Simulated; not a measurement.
**LiTaS3 (model cell, started as cubic perovskite with Ta in the octahedra): phonon inputs changed**

Aim: a phonon run on LiTaS3 (model cell, started as cubic perovskite with Ta in the octahedra) at the usual settings, then tests of other inputs against it.

Program: an electronic-structure code. Level of theory: DFT PBEsol, scalar-relativistic, plane waves, PAW; PAW set soft_1. Results are calculated unless marked as measured.

The structure was built from a prototype and need not be the compound's stable phase.

### 1. Starting point

Symmetry: Pm-3m, No. 221, cubic system. Conventional cell: a = 4.770 Å, b = 4.770 Å, c = 4.770 Å, α = 90.00°, β = 90.00°, γ = 90.00°. Nearest to Li lie 12 S at 3.37 Å. Nearest to Ta lie 6 S at 2.39 Å. Nearest to S lie 2 Ta at 2.39 Å. Farther neighbours and most contacts between anions are not listed.

### 2. Linear response at the zone centre

The cell comes from relaxations at this level that are not shown. The zone centre comes first: it holds the modes that light can see, as far as symmetry allows. No field response is asked, since the mesh shows no gap.

Input file input.yaml:

```yaml
crystal:
  lattice:
    - [4.7703316616, 0.0, 0.0]
    - [0.0, 4.7703316616, 0.0]
    - [0.0, 0.0, 4.7703316616]
  atoms:
    - { symbol: Li, position: [0.0, 0.0, 0.0] }
    - { symbol: Ta, position: [0.5, 0.5, 0.5] }
    - { symbol: S, position: [0.5, 0.5, 0.0] }
    - { symbol: S, position: [0.5, 0.0, 0.5] }
    - { symbol: S, position: [0.0, 0.5, 0.5] }
kpoints:
  mp_grid: { grid: [8, 8, 8] }
hamiltonian:
  xc: pbesol
  pseudopotentials: { kind: paw, paw: { folder: soft_1 }, xc_functional: pbe }
scf:
  occupations: { method: methfessel_paxton, width: 0.2 }
output:
  eigenvalues: true
phonons:
  method: dfpt
```

Command:

```sh
> dft run input.yaml --threads 8 --pin off --max-ram 16384MiB --backend cpu --events-out ev --progress --plain --runs-dir out
```

Numbers of over 12 decimals in the logs are rounded to 6 here.

What it wrote:

```text
zone centre: on kpoints.mp_grid the ground state, and the responses unless they are solved on pairs of k-points, stand on 125 of the mesh's 512 k-points, reduced under 8 symmetry operations, with k and −k counted as one. Each operation leaves every solved displacement unchanged or reverses it
Engine: dft, aarch64-unknown-linux-gnu
Pseudopotentials: kind: paw
Pseudopotential: Li, paw, valence charge 3, recommended cutoff 420 eV (normal), soft_1/Li.paw
Pseudopotential: Ta, paw, valence charge 13, recommended cutoff 420 eV (normal), soft_1/Ta.paw
Pseudopotential: S, paw, valence charge 6, recommended cutoff 420 eV (normal), soft_1/S.paw
Functional definition: PBEsol
  exchange = pbesol_x
  correlation = pbesol_c
Crystal: 5 atoms, lattice volume = 108.554 Å³
Basis set: ecut = 420 eV, 2103 PW (Γ), exchange–correlation on 64×64×64 points (8 copies of the dense FFT grid, shifted against one another)
Bands: 22, of which v1, the nominal top of the filled ones, is band 17 counted from 1 (16 counted from 0)
Symmetry: 48 space group operations
k-points: 125 of 512 (irreducible under 8 space group operations)
Non-local potential: Li, projectors of the file, l = 0: 3, l = 1: 2, l = 2: 1
Non-local potential: Ta, projectors of the file, l = 0: 3, l = 1: 2, l = 2: 2, l = 3: 1
Non-local potential: S, projectors of the file, l = 0: 2, l = 1: 2, l = 2: 1
PAW form: soft (Blöchl's): semilocal exchange-correlation on the pseudo side does not see the compensation charge
PAW frozen core: Ta, regenerated for the run's functional, and the local potential with it (the file was generated under x = pbe(κ = 0.804, μ = 0.219515), c = pbe(β = 0.066725))
PAW frozen core: S, regenerated for the run's functional, and the local potential with it (the file was generated under x = pbe(κ = 0.804, μ = 0.219515), c = pbe(β = 0.066725))
PAW one-centre angular grid: Li, 110 points (default); XC on 64 Gauss nodes
PAW one-centre angular grid: Ta, 590 points (default); XC on 64 Gauss nodes
PAW one-centre angular grid: S, 110 points (default); XC on 64 Gauss nodes
Initial density: superposition of atomic densities (chi_scale 0.1, normalization cell, long waves kept (reshape's long-wave potential 0.00 eV rms))
Initial wavefunctions: pseudopotential atomic-orbital guess
Functional: x = pbesol(κ = 0.804, μ = 0.123457), c = pbesol(β = 0.046)
SCF iter   1: F=—  HF=-12669.310920 eV  |F-HF|=—  |Δ(HF+E_count)|=         —  Δρ=3.06e-2  dr2=1.79e0  ethr=3.10e-3  ⟨swp⟩=6.2  Hψ=14654  notcnv=0
preconditioner: auto → Kerker (q_TF=auto, 2.248 Å⁻¹)  [metal: Δε(μ)=0.015 eV  Ē_g=7.791 eV  σ=0.200 eV  W_gap=0.06  n_scr=18 (ndim 8)  ℏωp=17.5 eV  f_vac=0.000  D(μ)=4.43/eV (n_scr^D=32)]
SCF iter   2: F=—  HF=-12669.045130 eV  |F-HF|=—  |Δ(HF+E_count)|=   2.66e-1  S|Δr|=    0.00e0  Δρ=1.70e-2  dr2=6.10e-1  ethr=3.10e-3  ⟨swp⟩=1.1  Hψ=3793  notcnv=0
SCF iter   3: F=—  HF=-12668.919167 eV  |F-HF|=—  |Δ(HF+E_count)|=   1.26e-1  S|Δr|=    0.00e0  Δρ=4.17e-3  dr2=5.46e-2  ethr=1.79e-3  ⟨swp⟩=3.0  Hψ=4588  notcnv=0
SCF iter   4: F=—  HF=-12668.913053 eV  |F-HF|=—  |Δ(HF+E_count)|=   6.11e-3  S|Δr|=    0.00e0  Δρ=1.49e-3  dr2=8.04e-3  ethr=1.61e-4  ⟨swp⟩=1.9  Hψ=4611  notcnv=0  defer=50
SCF iter   5: F=—  HF=-12668.911948 eV  |F-HF|=—  |Δ(HF+E_count)|=   1.10e-3  S|Δr|=    0.00e0  Δρ=5.57e-4  dr2=6.03e-4  ethr=2.36e-5  ⟨swp⟩=2.1  Hψ=3677  notcnv=0  defer=50
SCF iter   6: F=—  HF=-12668.911916 eV  |F-HF|=—  |Δ(HF+E_count)|=   3.27e-5  S|Δr|=    0.00e0  Δρ=1.60e-4  dr2=3.84e-5  ethr=1.77e-6  ⟨swp⟩=2.2  Hψ=3639  notcnv=0  defer=50
SCF iter   7: F=—  HF=-12668.911944 eV  |F-HF|=—  |Δ(HF+E_count)|=   2.87e-5  S|Δr|=    0.00e0  Δρ=3.53e-5  dr2=1.86e-6  ethr=1.13e-7  ⟨swp⟩=2.0  Hψ=4660  notcnv=0  defer=50
SCF iter   8: F=—  HF=-12668.911948 eV  |F-HF|=—  |Δ(HF+E_count)|=   3.90e-6  S|Δr|=    0.00e0  Δρ=1.05e-5  dr2=1.56e-7  ethr=5.46e-9  ⟨swp⟩=2.1  Hψ=3695  notcnv=0  defer=50
SCF iter   9: F=—  HF=-12668.911948 eV  |F-HF|=—  |Δ(HF+E_count)|=   1.65e-7  S|Δr|=    0.00e0  Δρ=1.78e-6  dr2=3.09e-9  ethr=4.59e-10  ⟨swp⟩=2.0  Hψ=3780  notcnv=0  defer=50
SCF iter  10: F=—  HF=-12668.911948 eV  |F-HF|=—  |Δ(HF+E_count)|=   5.68e-9  S|Δr|=    0.00e0  Δρ=3.74e-7  dr2=1.95e-10  ethr=9.10e-12  ⟨swp⟩=2.0  Hψ=4646  notcnv=0  defer=50
SCF iter  11: F=-12668.911948 eV  HF=-12668.911948 eV  |F-HF|=5.46e-12  |Δ(HF+E_count)|=  1.78e-10  S|Δr|=    0.00e0  Δρ=7.56e-8  dr2=7.04e-12  ethr=1.00e-12  ⟨swp⟩=9.4  Hψ=16768  notcnv=0
SCF 1 converged in 11 iterations: F = -12668.911948 eV  dr2 = 7.04e-12
  greatest PAW one-centre occupation: 0.999 electrons in one spin orbital (limit 2), on the Li atom at site 0 (counted from 0), in its partial waves of l = 0
DFPT response loops at Γ: preconditioner auto → Kerker (q_TF=auto, 2.248 Å⁻¹) (partly filled bands, converged f_vac=0.016); β = 1.00, the filter's whole step (`scf.mixing.beta` (0.50) is not read by the response loops under this deck's `scf.mixing.preconditioner`; to damp them name `kerker` or `kerker_dos`, under which they read `scf.mixing.beta`, and type it under 1.00, their step now; both keys bind the ground state too); Broyden in place of MSR1
SCF converged after 11 iterations
Stability not checked: this state was not tested for a lower state beside it, because cold or Methfessel-Paxton smearing, or corrected tetrahedra, fill the levels in a way that the test cannot read (fill_not_monotonic; see scf.lower_state_search)
Free energy (F): -12668.911948 eV
Harris-Foulkes:  -12668.911948 eV  (|F-HF|=5.46e-12)
Internal energy: -12668.915412 eV  (E = F + TS)
E sigma→0 (E₀):  -12668.912814 eV
Entropy (-TS):   0.003463 eV (0.693 meV/atom)
Fermi energy:    6.144725 eV
Step filling:    the computed levels leave a gap of 0.1305 eV = 0.7 smearing widths at the electron count; against every level under it full and every level over it empty, smearing changes F+E_penalty+E_count by +4.726 meV and its σ→0 estimate by +3.861 meV
--- Per-component energies (eV) ---
  E_band       = -366.229503
  E_kinetic    = 723.524629
  E_local      = -1927.085101  (includes V_loc(G=0)·N_el)
  E_nonlocal   = 75.617315
  E_hartree    = 701.745257
  E_xc         = -590.672756
  E_vxc        = -491.291299  (∫ρ·V_xc dr)
  E_paw        = -9980.675468  (= ΣΔE_a)
  E_vpaw       = -150.485836  (= ΣTr[D̂ρ^β])
  E_aug_tail   = 0.000360  (compensation charges beyond the density's cutoff)
  E_ewald      = -1671.769209
  E_core_change = 0.399561  (= ΣΔE_core)
  E_smearing   = 0.003463  (= −TS)
  E_closure    = 0.000000  (closes the sum)
  Σ components = -12668.911948   (vs F -12668.911948, Δ=0.00e0)
--- Band table (eV; the first three rows and the last of 125) ---
  k-point 0: bands = [... 13 lower, 4.8180, 5.4032, 5.4032, 5.4032, 5.4200, 5.4200, 5.4200, 8.1426, ... 1 higher]
  k-point 1: bands = [... 13 lower, 4.7381, 4.8152, 5.2177, 5.2177, 5.4287, 6.2613, 6.2613, 8.1517, ... 1 higher]
  k-point 2: bands = [... 13 lower, 3.9793, 4.5576, 5.2257, 5.2257, 5.4498, 7.2693, 7.2693, 8.1702, ... 1 higher]
  k-point 124: bands = [... 13 lower, 1.2156, 6.2480, 6.2480, 6.2480, 8.4899, 8.8941, 8.8941, 8.8941, ... 1 higher]
--- Phonons (Γ-DFPT): 4 representative perturbations + reference, on 125 of 512 k-points (Σ response iterations 12) ---
  k mesh reduced under 8 symmetry operations, with k and −k counted as one. Each operation leaves every solved displacement unchanged or reverses it
  ASR residual: 4.975e-5 → 0.000e0 eV/Å²; symmetrization residual: 3.321e-6 eV/Å²
  ASR residual per site (eV/Å²): 2.48e-6 4.98e-5 1.55e-5 1.55e-5 1.55e-5
  Γ frequencies (cm⁻¹): -176.61 -176.61 -176.61 0.00 0.00 0.00 40.43 40.43 40.43 56.86 56.86 56.86 363.09 363.09 363.09
  non-analytic LO–TO correction: not included (Born effective charges unavailable; polar crystals: no LO–TO splitting at Γ)
```

Wall time 16 s (8 threads of Arm Neoverse V2, shared host); peak memory 1.2 GiB; 1.9 min of CPU time.

In the SCF lines HF is the Harris–Foulkes energy and dr2 the Hartree energy of the density residual, in eV; the loop may stop once dr2 is under the threshold and the program's other checks hold. Hψ counts applications of the Hamiltonian.

This step gave:

| Property | Result |
| --- | --- |
| volume per atom | 21.71 Å³ |
| gap on the k-mesh | 0 eV |
| sum-rule residual before enforcement | 4.98e-5 eV/Å² |
| point group | m-3m |
| highest optical mode at the zone centre (no LO-TO term) | 363.1 cm⁻¹ |
| lowest optical zone-centre mode | -176.6 cm⁻¹ |

Patterns of degenerate modes are one choice out of their space. The modes at Γ (shares of kinetic energy by element, %) (negative means imaginary):

```
mode  frequency (cm⁻¹)  symmetry  Li %  Ta %  S %
   1            -176.6       T1u    95     0    5
   2            -176.6       T1u    95     0    5
   3            -176.6       T1u    95     0    5
   4               0.0  acoustic     2    64   34
   5               0.0  acoustic     2    64   34
   6               0.0  acoustic     2    64   34
   7              40.4       T1u     3    34   64
   8              40.4       T1u     3    34   64
   9              40.4       T1u     3    34   64
  10              56.9       T2u     0     0  100
  11              56.9       T2u     0     0  100
  12              56.9       T2u     0     0  100
  13             363.1       T1u     0     3   97
  14             363.1       T1u     0     3   97
  15             363.1       T1u     0     3   97
```

Displacements in mode 1 (-176.6 cm⁻¹), the largest set to 1:
```
Li1  0.00 -0.42  1.00
Ta2  0.00  0.00 -0.01
S3   0.00  0.03 -0.04
S4   0.00  0.02 -0.07
S5   0.00  0.03 -0.07
```

Displacements in mode 12 (56.9 cm⁻¹), the largest set to 1:
```
Li1  0.00  0.00  0.00
Ta2  0.00  0.00  0.00
S3   0.00  0.13  0.00
S4   0.00  0.00  1.00
S5   0.00 -0.13 -1.00
```

Before it was imposed, the acoustic sum rule was missed by 5.0e-5 eV/Å². Small misses are needed for a sound result but don't prove that mesh and cutoff are converged. The lowest optical mode is imaginary, 176.6i cm⁻¹, so the energy falls along it.

### 3. Phonons on a q mesh

Stability and thermal properties need the whole zone. Linear response on a 2×2×2 q mesh gives force constants as far as a supercell of that size would.

Edit input.yaml of step 2 so:

```diff
@@ -22 +22,8 @@
   method: dfpt
+  qmesh: [2, 2, 2]
+  temperatures: { t_max: 1000, t_step: 50 }
+  qpath:
+    path:
+      - [[0.0, 0.0, 0.0], [0.0, 0.5, 0.0], [0.5, 0.5, 0.0], [0.0, 0.0, 0.0], [0.5, 0.5, 0.5], [0.0, 0.5, 0.0]]
+      - [[0.5, 0.5, 0.5], [0.5, 0.5, 0.0]]
+    npoints: 10
```

What it wrote:

```text
[...]
Crystal: 5 atoms, lattice volume = 108.554 Å³
Basis set: ecut = 420 eV, 2103 PW (Γ), exchange–correlation on 64×64×64 points (8 copies of the dense FFT grid, shifted against one another)
Bands: 22, of which v1, the nominal top of the filled ones, is band 17 counted from 1 (16 counted from 0)
Symmetry: 48 space group operations
k-points: 35 of 512
[...]
SCF iter   1: F=—  HF=-12669.310955 eV  |F-HF|=—  |Δ(HF+E_count)|=         —  Δρ=3.06e-2  dr2=1.79e0  ethr=3.10e-3  ⟨swp⟩=6.1  Hψ=4118  notcnv=0
[...]
SCF iter  11: F=-12668.911948 eV  HF=-12668.911948 eV  |F-HF|=1.82e-12  |Δ(HF+E_count)|=  2.62e-10  S|Δr|=    0.00e0  Δρ=7.98e-8  dr2=7.69e-12  ethr=1.00e-12  ⟨swp⟩=9.4  Hψ=4683  notcnv=0
SCF 1 converged in 11 iterations: F = -12668.911948 eV  dr2 = 7.69e-12
[...]
iter 1 solved again at ethr=1.74e-6 eV; its pass at ethr=3.10e-3 eV (dr2=5.93e-4 eV) is discarded
SCF iter   1: F=—  HF=-12668.911948 eV  |F-HF|=—  |Δ(HF+E_count)|=         —  Δρ=2.21e-6  dr2=3.69e-9  ethr=1.74e-6  ⟨swp⟩=3.1  Hψ=6149  notcnv=0
eigensolver tolerance schedule: the retry pair's looser diagonalisation over-reported the residual by 160849.10 of it (diagonalisation noise at an unbounded share of the residual, at the tolerance the schedule requests for it); recorded, not acted on — ethr = c·dr2/N_el stays at c = 1.0e-1
[...]
SCF iter   2: F=—  HF=-12668.911948 eV  |F-HF|=—  |Δ(HF+E_count)|=   7.74e-7  S|Δr|=    0.00e0  Δρ=2.53e-6  dr2=5.62e-9  ethr=1.08e-11  ⟨swp⟩=4.6  Hψ=2260  notcnv=0
[...]
SCF iter   6: F=-12668.911948 eV  HF=-12668.911948 eV  |F-HF|=3.64e-12  |Δ(HF+E_count)|=  6.00e-11  S|Δr|=    0.00e0  Δρ=3.41e-8  dr2=8.42e-13  ethr=1.00e-12  ⟨swp⟩=2.1  Hψ=2437  notcnv=0
SCF 2 converged in 6 iterations: F = -12668.911948 eV  dr2 = 8.42e-13
phonons: the bands overlap, so this run is a metal and interpolates without the dipole-dipole term. If the crystal is really an insulator or semiconductor, its LO-TO splitting is missing
NSCF: frozen V_eff on 35 k-points
WARN: eigensolver did not converge in 12 slots of this pass, the one above among them; of largest residual over every band (k=31): 1 band(s) unlocked (lowest unlocked band 21, counted from 0; max residual 1.36e-2 eV among the unlocked bands, 1.36e-2 eV over every band); of lowest unlocked band (k=0): band 21
[...]
DFPT response loops at q = (0, 0, 0) (fractional): preconditioner auto → Kerker (q_TF=auto, 2.248 Å⁻¹) (partly filled bands, converged f_vac=0.016); β = 1.00, the filter's whole step (`scf.mixing.beta` (0.50) is not read by the response loops under this deck's `scf.mixing.preconditioner`; to damp them name `kerker` or `kerker_dos`, under which they read `scf.mixing.beta`, and type it under 1.00, their step now; both keys bind the ground state too); Broyden in place of MSR1
[...]
SCF converged after 11 iterations
[...]
Free energy (F): -12668.911948 eV
[...]
Internal energy: -12668.915412 eV  (E = F + TS)
E sigma→0 (E₀):  -12668.912814 eV
Entropy (-TS):   0.003463 eV (0.693 meV/atom)
Fermi energy:    6.144725 eV
[...]
--- Band table (eV; the first three rows and the last of 35) ---
  k-point 0: bands = [... 13 lower, 4.8180, 5.4032, 5.4032, 5.4032, 5.4200, 5.4200, 5.4200, 8.1426, ... 1 higher]
  k-point 1: bands = [... 13 lower, 4.7381, 4.8152, 5.2177, 5.2177, 5.4287, 6.2613, 6.2613, 8.1517, ... 1 higher]
  k-point 2: bands = [... 13 lower, 3.9793, 4.5576, 5.2257, 5.2257, 5.4498, 7.2693, 7.2693, 8.1702, ... 1 higher]
  k-point 34: bands = [... 13 lower, 1.2156, 6.2480, 6.2480, 6.2480, 8.4899, 8.8941, 8.8941, 8.8941, ... 1 higher]
--- Phonons (Γ-DFPT): 4 representative perturbations + reference (Σ response iterations 12) ---
  ASR residual: 2.978e-5 → 0.000e0 eV/Å²; symmetrization residual: 8.643e-7 eV/Å²
  ASR residual per site (eV/Å²): 4.76e-6 2.98e-5 2.04e-5 2.04e-5 2.04e-5
[...]
--- Phonons (arbitrary-q DFPT): 4 irreducible q on the 2×2×2 mesh ---
  q = [0.0000, 0.0000, 0.0000] (star 1, of the zone-centre solve; hermiticity 1.33e-7, symmetrization 5.99e-14): -176.61 -176.61 -176.61 -0.00 0.00 0.00 40.43 40.43 40.43 56.86 56.86 56.86 363.09 363.09 363.09
  q = [0.0000, 0.0000, -0.5000] (star 3, 9 solved perturbations in 975 linear systems a pass and spin channel, the states on 125 of 512 k-point pairs; hermiticity 2.01e-7, symmetrization 2.22e-8): -169.66 -169.66 -134.73 -25.44 -25.44 52.85 52.85 95.38 123.61 135.94 135.94 193.71 360.05 360.05 456.92
[...]
sum rule: each row above includes the acoustic sum rule's correction from the zone centre's row sums; it moved no ω² by more than (0.43 cm⁻¹)²
  mesh force constants: q→R imaginary residual 2.40e-18; ASR residual 2.978e-5 → 0.000e0 eV/Å²; symmetrization residual 1.243e-14 eV/Å²
  interpolated dispersion: 62 rows × 15 modes
  density of states and harmonic sums: on the 14×14×14 q-mesh, interpolated from the force constants of a 2×2×2 supercell (no non-analytic term)
  largest difference from the sums on the solved wave vectors: F 2.26e-1 eV, S 3.00e-4 and C_V 7.60e-5 eV/K
  zero-point energy: 0.120400 eV/cell   skipped modes (ω ≤ 0): 575, of them read as no rigid motion or as one in doubt: 572 (4.630e0 modes/cell left out, lowest -176.61 cm⁻¹)   left out of the sums: 3.09e-1 of the cell's modes: C_V's classical limit lies that fraction below 3 k_B per atom; for a crystal, a wire or a layer, F and S can be off by more, and a phonons.interpolated_qmesh denser along its periods is the remedy for the sampling
```

Elapsed: 66 s, on 8 threads; peak memory 1.1 GiB; 8.2 min of CPU time.

This step gave:

| Quantity | Value |
| --- | --- |
| sum-rule residual before enforcement | 2.98e-5 eV/Å² |
| lowest frequency on the path | -176.6 cm⁻¹ |
| highest frequency on the path or at a solved wavevector | 516.2 cm⁻¹ |
| lowest mode on the q mesh (acoustic modes at Γ apart) | -176.6 cm⁻¹ |

Frequencies (cm⁻¹) solved at each irreducible wavevector; negative means imaginary. Frequencies by wavevector, by row:

```
q in reciprocal lattice units  star  mode 1  mode 2  mode 3  mode 4  mode 13  mode 14  mode 15
                        0 0 0     1  -176.6  -176.6  -176.6       0    363.1    363.1    363.1
                     0 0 -0.5     3  -169.7  -169.7  -134.7   -25.4    360.1    360.1    456.9
                  0 -0.5 -0.5     3  -164.4  -164.4  -159.5  -130.8    204.7    357.5    490.9
               -0.5 -0.5 -0.5     1  -167.5  -167.5  -167.5  -142.8    202.9    202.9    516.2
```

Symmetry leaves 4 wavevectors to solve. The lowest mode among them, the acoustic zeros apart, lies at Γ and is imaginary, 176.6i cm⁻¹, so the energy falls along it.

(Part 1 of 2 ends here.)

[Logs are printed without paths, hosts, clocks, repeated set-up lines and the standing remarks that a program may print on its own settings, such as how far it seeks lower states.]

[Hosts, paths, dates, database ids (printed as entryN), source tags and the programs' standing remarks are cut or masked in the printed files.]
